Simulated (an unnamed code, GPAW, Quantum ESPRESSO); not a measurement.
# NbSi2: valence-band photoemission

Wanted: projected DOS of NbSi2, weighted into photoemission and X-ray emission spectra, at several levels of theory.

Method: DFT, PBEsol, plane-wave PAW, default files, scalar-relativistic, in the first sound run; inputs show where later runs differ, in the unnamed code, Quantum ESPRESSO 7.5 and GPAW 26.7.0.

## (1) Starting point

The structure is hexagonal, space group P6_222 (No. 180). The conventional cell has a = 4.819 Å, b = 4.819 Å, c = 6.592 Å, α = 90.00°, β = 90.00°, γ = 120.00°. Nearest to Nb lie 10 Si at 2.62 to 2.84 Å. Si has 5 Si at 2.57 to 2.84 Å and 5 Nb at 2.62 to 2.84 Å nearest. Farther neighbours are not listed.

## (2) The base run

First the ground state, then the DOS by atom and shell, which the cross sections turn into spectra. The DOS is taken on a denser mesh than the density.

File input.yaml:

```yaml
crystal:
  lattice:
    - [4.819, 0.0, 0.0]
    - [-2.4095, 4.1733764208, 0.0]
    - [0.0, 0.0, 6.592]
  atoms:
    - { symbol: Nb, position: [0.0, 0.5, 0.1666666667] }
    - { symbol: Nb, position: [0.5, 0.5, 0.8333333333] }
    - { symbol: Nb, position: [0.5, 0.0, 0.5] }
    - { symbol: Si, position: [0.3198, 0.1599, 0.1666666667] }
    - { symbol: Si, position: [0.1599, 0.8401, 0.8333333333] }
    - { symbol: Si, position: [0.8401, 0.6802, 0.5] }
    - { symbol: Si, position: [0.6802, 0.8401, 0.1666666667] }
    - { symbol: Si, position: [0.8401, 0.1599, 0.8333333333] }
    - { symbol: Si, position: [0.1599, 0.3198, 0.5] }
kpoints:
  mp_grid: { grid: [12, 12, 6] }
  band_path:
    path:
      - [[0.0, 0.0, 0.0], [0.5, 0.0, 0.0], [0.333333, 0.333333, 0.0], [0.0, 0.0, 0.0], [0.0, 0.0, 0.5], [0.5, 0.0, 0.5], [0.333333, 0.333333, 0.5], [0.0, 0.0, 0.5]]
      - [[0.5, 0.0, 0.5], [0.5, 0.0, 0.0]]
      - [[0.333333, 0.333333, 0.5], [0.333333, 0.333333, 0.0]]
    npoints: 10
scf:
  occupations: { method: fermi_dirac, width: 0.05 }
  n_extra_bands: 22
hamiltonian:
  xc: pbesol
  pseudopotentials: { kind: paw }
output:
  forces: true
  stress: true
  dos:
    projected: true
    de: 0.05
    e_range: [-30, 12]
    nscf_kmesh: { grid: [12, 12, 8] }
  fatbands: true
  write_density: true
  write_potential: true
  elf: true
  volumetric_format: npy
```

The run is started by

```console
$ dft run input.yaml --threads 4 --pin off --max-ram 12288MiB --backend cpu --events-out ev --progress --plain --runs-dir out
```

Numbers of over 12 decimals in the logs are rounded to 6 here.

Output:

```text
scf.n_extra_bands = 22 over 32 filled bands (N_el = 63.0): the run solves 54 bands
Engine: dft, x86_64-unknown-linux-gnu
Pseudopotentials: kind: paw
Pseudopotential: Nb, paw, valence charge 13, recommended cutoff 420 eV (normal), Nb.paw
Pseudopotential: Si, paw, valence charge 4, recommended cutoff 420 eV (normal), Si.paw
Functional definition: PBEsol
  exchange = pbesol_x
  correlation = pbesol_c
Crystal: 9 atoms, lattice volume = 132.575 Å³
Basis set: ecut = 420 eV, 2555 PW (Γ), exchange–correlation on 72×72×90 points (8 copies of the dense FFT grid, shifted against one another)
Bands: 54, of which v1, the nominal top of the filled ones, is band 32 counted from 1 (31 counted from 0)
Symmetry: 12 space group operations
Space group: P6222 (ITA 180), of the structure as read, at distance tolerance 5.1e-5 Å
k-points: 76 of 864 (time reversal used)
Non-local potential: Nb, projectors of the file, l = 0: 3, l = 1: 2, l = 2: 2, l = 3: 1
Non-local potential: Si, projectors of the file, l = 0: 2, l = 1: 2, l = 2: 2
PAW form: soft (Blöchl's): semilocal exchange-correlation on the pseudo side does not see the compensation charge
PAW frozen core: Nb, regenerated for the run's functional, and the local potential with it (the file was generated under x = pbe(κ = 0.804, μ = 0.219515), c = pbe(β = 0.066725))
PAW frozen core: Si, regenerated for the run's functional, and the local potential with it (the file was generated under x = pbe(κ = 0.804, μ = 0.219515), c = pbe(β = 0.066725))
PAW one-centre angular grid: Nb, 590 points (default); XC on 64 Gauss nodes
PAW one-centre angular grid: Si, 110 points (default); XC on 64 Gauss nodes
Initial density: superposition of atomic densities (neutral atoms: chi_scale 0, normalization atom), corrected by the library's trained network
Initial wavefunctions: pseudopotential atomic-orbital guess
Functional: x = pbesol(κ = 0.804, μ = 0.123457), c = pbesol(β = 0.046)
SCF iter   1: F=—  HF=-17221.222364 eV  |F-HF|=—  |Δ(HF+E_count)|=         —  Δρ=4.65e-3  dr2=2.02e-2  ethr=1.77e-3  ⟨swp⟩=5.1  Hψ=17486  notcnv=0  defer=469
preconditioner: auto → Kerker (q_TF=auto, 2.410 Å⁻¹)  [metal: Δε(μ)=0.026 eV  Ē_g=9.075 eV  σ=0.050 eV  W_gap=0.13  n_scr=22 (ndim 8)  ℏωp=20.1 eV  f_vac=0.000  D(μ)=3.82/eV (n_scr^D=22)]
SCF iter   2: F=—  HF=-17221.220982 eV  |F-HF|=—  |Δ(HF+E_count)|=   1.38e-3  Δρ=2.71e-3  dr2=7.42e-3  ethr=3.21e-5  ⟨swp⟩=1.0  Hψ=4788  notcnv=0  defer=789
SCF iter   3: F=—  HF=-17221.220074 eV  |F-HF|=—  |Δ(HF+E_count)|=   9.08e-4  Δρ=2.46e-4  dr2=1.25e-4  ethr=1.18e-5  ⟨swp⟩=2.5  Hψ=4380  notcnv=0  defer=789
SCF iter   4: F=—  HF=-17221.220046 eV  |F-HF|=—  |Δ(HF+E_count)|=   2.85e-5  Δρ=6.97e-5  dr2=5.80e-6  ethr=1.99e-7  ⟨swp⟩=2.2  Hψ=4306  notcnv=0  defer=789
SCF iter   5: F=—  HF=-17221.219960 eV  |F-HF|=—  |Δ(HF+E_count)|=   8.60e-5  Δρ=1.03e-5  dr2=1.74e-7  ethr=9.20e-9  ⟨swp⟩=2.3  Hψ=4459  notcnv=0  defer=789
SCF iter   6: F=-17221.219960 eV  HF=-17221.219960 eV  |F-HF|=2.88e-9  |Δ(HF+E_count)|=   3.15e-8  Δρ=2.07e-6  dr2=6.50e-9  ethr=1.59e-10  ⟨swp⟩=13.6  Hψ=26578  notcnv=0
SCF 1 converged in 6 iterations: F = -17221.219960 eV  dr2 = 6.50e-9
  greatest PAW one-centre occupation: 0.997 electrons in one spin orbital (limit 2), on the Nb atom at site 1 (counted from 0), in its partial waves of l = 0
NSCF: frozen V_eff on 93 k-points
NSCF: frozen V_eff on 95 k-points
SCF converged after 6 iterations
Free energy (F): -17221.219960 eV
Harris-Foulkes:  -17221.219960 eV  (|F-HF|=2.88e-9)
Internal energy: -17221.188592 eV  (E = F + TS)
E sigma→0 (E₀):  -17221.204276 eV
Entropy (-TS):   -0.031367 eV (-3.485 meV/atom)
Fermi energy:    14.249209 eV
--- Per-component energies (eV) ---
  E_band       = -158.235514
  E_kinetic    = 1441.064662
  E_local      = -2821.907884  (includes V_loc(G=0)·N_el)
  E_nonlocal   = 514.154669
  E_hartree    = 989.925427
  E_xc         = -861.807195
  E_vxc        = -932.128968  (∫ρ·V_xc dr)
  E_paw        = -12045.430206  (= ΣΔE_a)
  E_vpaw       = -339.266930  (= ΣTr[D̂ρ^β])
  E_aug_tail   = 0.000059  (compensation charges beyond the density's cutoff)
  E_ewald      = -4437.943616
  E_core_change = 0.755491  (= ΣΔE_core)
  E_smearing   = -0.031367  (= −TS)
  E_closure    = -0.000000  (closes the sum)
  Σ components = -17221.219960   (vs F -17221.219960, Δ=0.00e0)
--- Forces (eV/Å), atoms counted from 1 ---
  atom   1  Nb     0.00000000     0.00000000     0.00000000
  atom   2  Nb     0.00000000     0.00000000    -0.00000000
  atom   3  Nb     0.00000000     0.00000000     0.00000000
  atom   4  Si    -0.04416030    -0.02549596     0.00000000
  atom   5  Si    -0.04416030     0.02549596     0.00000000
  atom   6  Si     0.00000000     0.05099192     0.00000000
  atom   7  Si     0.04416030     0.02549596    -0.00000000
  atom   8  Si     0.04416030    -0.02549596    -0.00000000
  atom   9  Si     0.00000000    -0.05099192     0.00000000
  max |Σ_I F_I| component: 4.63e-17 eV/Å
--- Stress (GPa, compression-positive) ---
       -4.660831      -0.000000       0.000000
        0.000000      -4.660831       0.000000
        0.000000       0.000000      -2.927929
  P = ⅓ Tr σ = -4.0832 GPa (-40.832 kbar)
--- Band table (eV; the first three rows and the last of 76) ---
  k-point 0: bands = [... 28 lower, 12.1230, 12.2928, 12.2928, 13.1776, 15.0100, 17.4016, 17.4735, 17.5099, ... 18 higher]
  k-point 1: bands = [... 28 lower, 12.3791, 12.4232, 12.7835, 13.1290, 15.2642, 17.1993, 17.4599, 17.5091, ... 18 higher]
  k-point 2: bands = [... 28 lower, 12.6214, 12.6251, 13.0124, 14.0790, 15.5918, 16.9305, 17.3764, 17.5076, ... 18 higher]
  k-point 75: bands = [... 28 lower, 13.5047, 13.5047, 14.0908, 14.0908, 15.0528, 16.2228, 16.3790, 16.3790, ... 18 higher]
```

Elapsed: 29 s, on 4 threads of Intel Xeon Platinum 8488C (Sapphire Rapids), shared host; peak memory 0.95 GiB; 1.8 min of CPU time.

Numbers from this step:

```
free energy                                    : -17221.2200 eV
energy at zero smearing                        : -17221.2043 eV
smearing term TS                               : 0.03137 eV
Fermi energy                                   : 14.25 eV
symmetry operations                            : 12
pressure                                       : -4.083 GPa
zero of energy                                 : Fermi level
share of occupied states in no projected shell : 0.0139 of the occupied states in the window
DOS at the Fermi level                         : 3.776 states/eV/cell
```

The electronic bands at the labelled points (eV, zero at the Fermi level; # counts the bands kept):

```
    point    #17    #18    #19    #20   #21   #22   #23   #24
        Γ  -2.12  -1.95  -1.95  -1.07  0.77  3.16  3.23  3.27
  halfway  -1.64  -1.58  -1.26  -1.25  0.33  1.79  2.00  2.42
        M  -1.03  -0.70  -0.11   0.04  0.75  1.21  1.53  2.02
  halfway  -1.25  -1.03   0.04   0.20  0.61  1.50  1.86  2.05
        K  -1.55  -1.55   0.35   0.35  0.43  2.06  2.06  2.10
  halfway  -1.61  -1.29  -1.14  -0.85  0.23  1.38  2.30  2.38
        Γ  -2.12  -1.95  -1.95  -1.07  0.77  3.16  3.23  3.27
  halfway  -1.73  -1.73  -1.17  -0.83  1.23  2.79  3.13  3.29
        A  -1.51  -1.41  -1.41   0.97  0.97  2.74  2.74  3.20
  halfway  -1.80  -1.64  -1.62   0.39  0.77  1.51  1.83  2.12
        L  -1.80  -1.62  -0.63  -0.27  1.40  1.77  2.27  2.35
  halfway  -1.34  -0.59  -0.44  -0.33  1.17  1.83  2.12  2.30
        H  -0.74  -0.74  -0.15  -0.15  0.81  1.98  2.13  2.13
  halfway  -1.83  -1.59  -1.46   0.19  1.09  1.52  1.62  1.99
        A  -1.51  -1.41  -1.41   0.97  0.97  2.74  2.74  3.20
jump to L  -1.80  -1.62  -0.63  -0.27  1.40  1.77  2.27  2.35
  halfway  -1.08  -0.89  -0.72  -0.14  1.08  1.55  1.81  2.01
        M  -1.03  -0.70  -0.11   0.04  0.75  1.21  1.53  2.02
jump to H  -0.74  -0.74  -0.15  -0.15  0.81  1.98  2.13  2.13
  halfway  -1.17  -1.15   0.11   0.19  0.67  1.75  2.07  2.43
        K  -1.55  -1.55   0.35   0.35  0.43  2.06  2.06  2.10
```

Of the projections kept (Nb s, Nb d, Si s, Si p, not projected), the largest for each band there; the rest of the weight can lie on other orbitals:

```
point        #17        #18        #19        #20        #21        #22        #23        #24
    Γ  Si p 0.84  Nb d 0.71  Nb d 0.71  Si p 0.68  Nb d 0.85  Nb d 0.66  Si s 0.46  Nb d 0.50
    M  Nb d 0.79  Nb d 0.78  Nb d 0.86  Nb d 0.53  Nb d 0.81  Si p 0.49  Si p 0.50  Si p 0.43
    K  Nb d 0.59  Nb d 0.59  Nb d 0.74  Nb d 0.74  Nb d 0.88  Nb d 0.47  Nb d 0.47  Nb d 0.83
    Γ  Si p 0.84  Nb d 0.71  Nb d 0.71  Si p 0.68  Nb d 0.85  Nb d 0.66  Si s 0.46  Nb d 0.50
    A  Si p 0.88  Si p 0.69  Si p 0.69  Nb d 0.83  Nb d 0.83  Si p 0.49  Si p 0.49  Nb d 0.77
    L  Nb d 0.61  Si p 0.48  Nb d 0.73  Nb d 0.69  Nb d 0.69  Nb d 0.73  Nb d 0.59  Nb d 0.53
```

The DOS has structure finer than the step of the table below, so its rows give means over 0.5 eV, whole bins alone (the curve runs from -14.1 to 7.38 eV). Peaks (eV: height): total -2.42: 10.9, -2.12: 14.2, -1.93: 14.0, 3.67: 9.29; Nb 4d -2.42: 5.07, -2.12: 7.54, -1.93: 7.58, 2.08: 4.56; Si 3p -2.42: 4.90, -2.12: 5.78, -1.93: 5.67, 6.38: 3.78; Si 3s -8.43: 1.76, -7.33: 1.55, -6.72: 1.71, 3.27: 1.26; Nb 5s 3.67: 0.641, 4.38: 0.502, 5.47: 0.560, 6.38: 0.716.

* holds the states left over by the projection beside any projected weight of its own. The DOS by E, zero at the Fermi level; means over each step; values in states/eV/cell:

```
E (eV)  total    Nb 4d   Si 3p   Si 3s    Nb 5s   Nb 5p*
 -13.0      0        0       0       0        0        0
 -12.5  0.254  0.00171  0.0138   0.124    0.112   9.6e-4
 -12.0  0.709  0.00916  0.0851   0.353    0.255  0.00714
 -11.5   1.08   0.0281   0.201   0.548    0.282   0.0177
 -11.0   1.68   0.0798   0.406   0.887    0.266   0.0366
 -10.5   1.39   0.0960   0.392   0.737    0.137   0.0329
 -10.0   1.70    0.168   0.514   0.841    0.139   0.0372
  -9.5   2.23    0.296   0.668    1.10    0.116   0.0506
  -9.0   1.87    0.331   0.585   0.846   0.0699   0.0343
  -8.5   2.87    0.577   0.905    1.21    0.139   0.0412
  -8.0   1.59    0.361   0.475   0.684   0.0521   0.0216
  -7.5   2.41    0.520   0.676    1.09   0.0929   0.0367
  -7.0   1.94    0.422   0.535   0.871   0.0798   0.0302
  -6.5   2.89    0.626   0.802    1.27    0.138   0.0520
  -6.0   1.19    0.293   0.428   0.402   0.0512   0.0184
  -5.5   2.42    0.565    1.42   0.251    0.150   0.0343
  -5.0   4.19     1.03    2.52   0.387    0.184   0.0711
  -4.5   2.95    0.748    1.68   0.311    0.151   0.0582
  -4.0   3.82     1.13    2.08   0.346    0.189   0.0791
  -3.5   3.59     1.22    1.76   0.377    0.162   0.0777
  -3.0   4.45     1.66    2.11   0.446    0.118    0.115
  -2.5   7.92     3.64    3.53   0.412    0.117    0.216
  -2.0   11.5     5.97    4.79   0.287   0.0736    0.327
  -1.5   6.44     3.41    2.53   0.246   0.0248    0.232
  -1.0   3.45     2.19   0.984   0.143   0.0114    0.117
  -0.5   1.96     1.37   0.448  0.0699  0.00524   0.0663
   0.0   3.41     2.44   0.718  0.0993   0.0126    0.137
   0.5   2.26     1.69   0.353  0.0890   0.0138    0.110
   1.0   2.01     1.44   0.297   0.156   0.0131    0.107
   1.5   3.52     1.65    1.04   0.614   0.0530    0.157
   2.0   6.31     3.32    1.82   0.767   0.0782    0.332
   2.5   6.25     3.07    1.70   0.796    0.201    0.478
   3.0   6.35     2.89    1.64   0.861    0.314    0.649
   3.5   7.98     3.43    2.11    1.08    0.473    0.889
   4.0   6.86     2.46    2.08   0.943    0.462    0.912
   4.5   5.85     1.78    2.12   0.715    0.395    0.838
   5.0   4.65     1.29    1.79   0.494    0.311    0.776
   5.5   5.36     1.20    2.12   0.473    0.423     1.15
   6.0   5.06     1.04    2.27   0.312    0.348     1.09
   6.5   6.27     1.03    2.91   0.340    0.459     1.53
   7.0   5.91    0.898    2.79   0.303    0.360     1.56
```

This run's widths, added to any smearing of the DOS itself: Gaussian 0.35 eV, Lorentzian 0.2 eV plus 0.05 an eV of depth. Intensity against binding energy, zero at the Fermi level; values in % of the maximum within 13 eV:

```
binding energy (eV)  21.2 eV  100 eV  1486.7 eV  5414.7 eV  5950 eV
                 -1     1.78    1.78       1.90       2.20     2.24
                  0     23.1    13.6       22.0       21.7     21.6
                  1     46.3    34.7       45.5       46.1     46.1
                  2     99.4    99.5       99.5       99.5     99.6
                  3     39.3    58.5       45.9       58.4     60.1
                  4     23.6    48.6       30.8       44.3     46.3
                  5     19.0    49.3       27.2       41.7     43.8
                  6     9.90    28.2       19.3       38.2     40.8
                  7     10.8    35.0       26.1       57.4     61.5
                  8     9.48    31.8       23.4       51.6     55.3
                  9     7.93    32.8       22.9       53.3     57.4
                 10     4.63    28.1       18.6       47.8     51.7
                 11     2.23    22.4       15.0       42.6     46.5
                 12        -    10.9       7.81       24.4     26.8
                 13        -    3.13       2.26       6.67     7.30
                 14        -    1.37      0.969       2.58     2.80
```

Maxima picked by a test of local sharpness, so broad peaks and shoulders can be missing; peaks within 0.45 eV of a curve's cut are left out. Valence peaks, by row:

```
photon energy (eV)  binding energy (eV)  height (% of the maximum within 13 eV)  main shell  its share (%)
              21.2                  8.4                                    10.1       Nb 4d          89.02
              21.2                  6.6                                   11.71       Nb 4d           90.2
              21.2                    2                                     100       Nb 4d          97.16
              21.2                 0.25                                   31.68       Nb 4d          98.54
               100                  8.5                                   36.02       Si 3s          57.81
               100                  7.3                                   35.48       Si 3s          58.97
               100                  6.6                                   37.12       Si 3s          56.44
               100                    5                                    49.4       Si 3p          75.29
               100                    4                                   48.69       Si 3p          74.27
               100                    2                                     100       Si 3p          75.56
              1487                 8.45                                   25.86       Si 3s          60.89
              1487                  7.3                                   26.54       Si 3s          59.66
              1487                 6.65                                   27.53       Si 3s          57.86
              1487                    5                                   27.24       Nb 4d          55.99
              1487                    2                                     100       Nb 4d          84.82
              5415                10.75                                   43.95       Si 3s          79.01
              5415                 9.45                                   53.95       Si 3s          81.82
              5415                  8.5                                   58.05       Si 3s           79.2
              5415                  7.3                                    58.5       Si 3s          78.96
              5415                 6.65                                   60.13       Si 3s          77.31
              5415                 5.05                                   41.77       Si 3s          44.66
              5415                    2                                     100       Nb 4d          73.51
              5950                10.75                                   47.84       Si 3s           78.7
              5950                  9.5                                   58.21       Si 3s          82.21
              5950                  8.5                                   62.35       Si 3s          79.95
              5950                  7.3                                   62.73       Si 3s          79.82
              5950                 6.65                                   64.47       Si 3s          78.17
              5950                 5.05                                   43.92       Si 3s          46.06
              5950                    2                                     100       Nb 4d          71.83
```

The intensity has structure finer than the step of the table below, so its rows give means over 1 eV, whole bins alone (the curve runs from -14.1 to 1.38 eV). Peaks (eV: height): Nb L-beta2 -1.9: 99.9; Si K-beta -2.0: 99.9; Si K-beta, E along x -2.0: 97.3; Si K-beta, E along y -2.0: 97.3; Si K-beta, E along z -2.1: 107.

Shapes are the site's partial DOS without matrix elements, which overweights lines from ligand s bands. Intensity against emission energy less the core level's binding energy, zero at the Fermi level; means over each step; values in % of the unpolarised maximum:

```
emission energy less the core level's binding energy (eV)  Nb L-beta2  Si K-beta  Si K-beta, E along x  Si K-beta, E along y  Si K-beta, E along z  Si L2,3
                                                      -13        2.43       1.79                  1.72                  1.72                  1.92     7.88
                                                      -12        3.63       4.42                  4.25                  4.25                  4.75     31.8
                                                      -11        5.81       9.38                  8.77                  8.77                  10.6     63.0
                                                      -10        9.21       13.9                  12.4                  12.4                  16.9     76.2
                                                       -9        13.5       17.7                  16.5                  16.5                  20.0     85.7
                                                       -8        17.1       18.4                  17.5                  17.5                  20.2     82.4
                                                       -7        20.2       20.0                  19.9                  19.9                  20.1     91.8
                                                       -6        24.6       26.4                  28.1                  28.1                  23.0     53.5
                                                       -5        33.5       49.4                  51.0                  51.0                  46.3     33.9
                                                       -4        47.0       52.7                  53.9                  53.9                  50.3     32.6
                                                       -3        72.8       65.9                  65.6                  65.6                  66.7     39.7
                                                       -2        96.8       91.0                  89.3                  89.3                  94.2     28.9
                                                       -1        74.7       39.9                  42.2                  42.2                  35.0     15.3
                                                        0        41.1       13.2                  14.2                  14.2                  10.5     4.70
```

(Part 1 of 8 ends here.)

[Logs are printed without paths, hosts, clocks, repeated set-up lines and the standing remarks that a program may print on its own settings, such as how far it seeks lower states.]

[Hosts, paths, dates, database ids (printed as entryN), source tags and the programs' standing remarks are cut or masked in the printed files.]

[Maps of the electrostatic potential energy from the unnamed code leave out the sawtooth potential of an applied field or a dipole correction, so their vacuum need not be flat; work functions include it.]

[Peak lists hold at most the 14 tallest peaks of each spectrum; further lines can be left out.]
